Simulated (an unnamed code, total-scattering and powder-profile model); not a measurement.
# The PDF of CdSiAsP

Space group I2_12_12_1 (no. 24), a = 5.7626 Å, b = 5.8394 Å, c = 10.7145 Å.

```
site  atom       x       y       z
  4c    Cd     1/2     3/4  0.8828
  4a    As  0.7883       0     3/4
  4b     P     1/4  0.0484       0
  4c    Si       0     1/4  0.8791
```

A made-up structure: cell and coordinates come from a r2SCAN relaxation of a made-up starting structure.

G(r) = 4πr[ρ(r) − ρ₀] is calculated in real space: each pair gives a Gaussian of variance (Ui + Uj)(1 − δ₂/r² + Qbroad²r²) and weight bi bj/⟨b⟩², damped by exp(−(Qdamp r)²/2) and cut at Qmax. Settings: X-ray weights (bi = Z), Uiso Cd 0.0054, As 0.0067, P 0.0086, Si 0.0084 Å², Qmax 40 Å⁻¹, Qdamp 0.02 Å⁻¹, Qbroad 0.01 Å⁻¹, δ₂ 2 Å², r up to 8.0 Å.

Predict G(r) up to 8 Å.

| maximum (Å) | G (Å⁻²) | heaviest pairs near it |
| --- | --- | --- |
| 2.62 | 3.4 | Cd–As 2.630 Å, 2 per Cd on average; Cd–P 2.586 Å, 2 per Cd on average; As–Si 2.353 Å, 2 per As on average |
| 4.07 | 2.8 | Cd–Si 4.022 to 4.102 Å, 6 per Cd on average; Cd–Cd 4.077 Å, 2 per Cd on average; As–P 4.108 to 4.181 Å, 4 per As on average |

Weights bi bj/⟨b⟩² an atom pair: Cd–Cd 3.05, Cd–As 2.09, Cd–P 0.95, Cd–Si 0.89, As–As 1.44, As–P 0.65, As–Si 0.61, P–P 0.30, P–Si 0.28, Si–Si 0.26.

Further pairs under 3.3 Å, not among the heaviest above: P–Si 2.267 Å, 2 per P.

Maxima of clear prominence from the shortest distance on, r in Å (G in Å⁻²): 2.62 (3.4), 4.07 (2.8), 4.51 (2.4), 5.36 (-1.9), 6.11 (1.3), 6.78 (3.5), 7.01 (3.8), 7.56 (-0.6).

```tsv
r (Å)	G (Å⁻²)
0.90	-0.50
1.00	-0.56
1.10	-0.61
1.20	-0.67
1.30	-0.72
1.40	-0.78
1.50	-0.84
1.60	-0.89
1.70	-0.95
1.80	-1.00
1.90	-1.06
2.00	-1.10
2.10	-1.00
2.20	-0.52
2.30	0.12
2.40	0.22
2.50	1.29
2.60	3.32
2.80	-0.78
2.90	-1.56
3.00	-1.67
3.10	-1.73
3.20	-1.78
3.30	-1.83
3.40	-1.88
3.50	-1.83
3.60	-1.28
3.70	0.48
3.80	2.41
3.90	2.35
4.00	2.45
4.10	2.70
4.20	1.20
4.30	0.68
4.40	1.68
4.50	2.35
4.60	1.73
4.70	0.38
4.80	0.15
4.90	0.17
5.00	-0.95
5.10	-2.08
5.20	-2.31
5.30	-1.97
5.40	-1.92
5.50	-2.37
5.60	-2.29
5.70	-0.95
5.80	0.39
5.90	0.49
6.00	0.70
6.10	1.26
6.30	-1.17
6.40	-2.23
6.50	-2.29
6.60	-0.69
6.70	2.45
6.80	3.44
6.90	3.12
7.00	3.83
7.10	2.56
7.20	-0.13
7.30	-1.37
7.40	-1.17
7.50	-0.69
7.60	-0.63
7.70	-1.02
7.80	-1.17
7.90	-0.86
8.00	-0.50
```

Cost of the run (unnamed code, cell relaxation, r2SCAN, CdSiAsP, 8 atoms, k-mesh 7×7×7, cutoff 500 eV): 88 s of wall time on 4 threads of Intel Xeon Platinum 8581C at 2.30GHz (Emerald Rapids), shared host.

[Logs are printed without paths, hosts, clocks, repeated set-up lines and the standing remarks that a program may print on its own settings, such as how far it seeks lower states.]

[A formula made up here can match a known compound.]
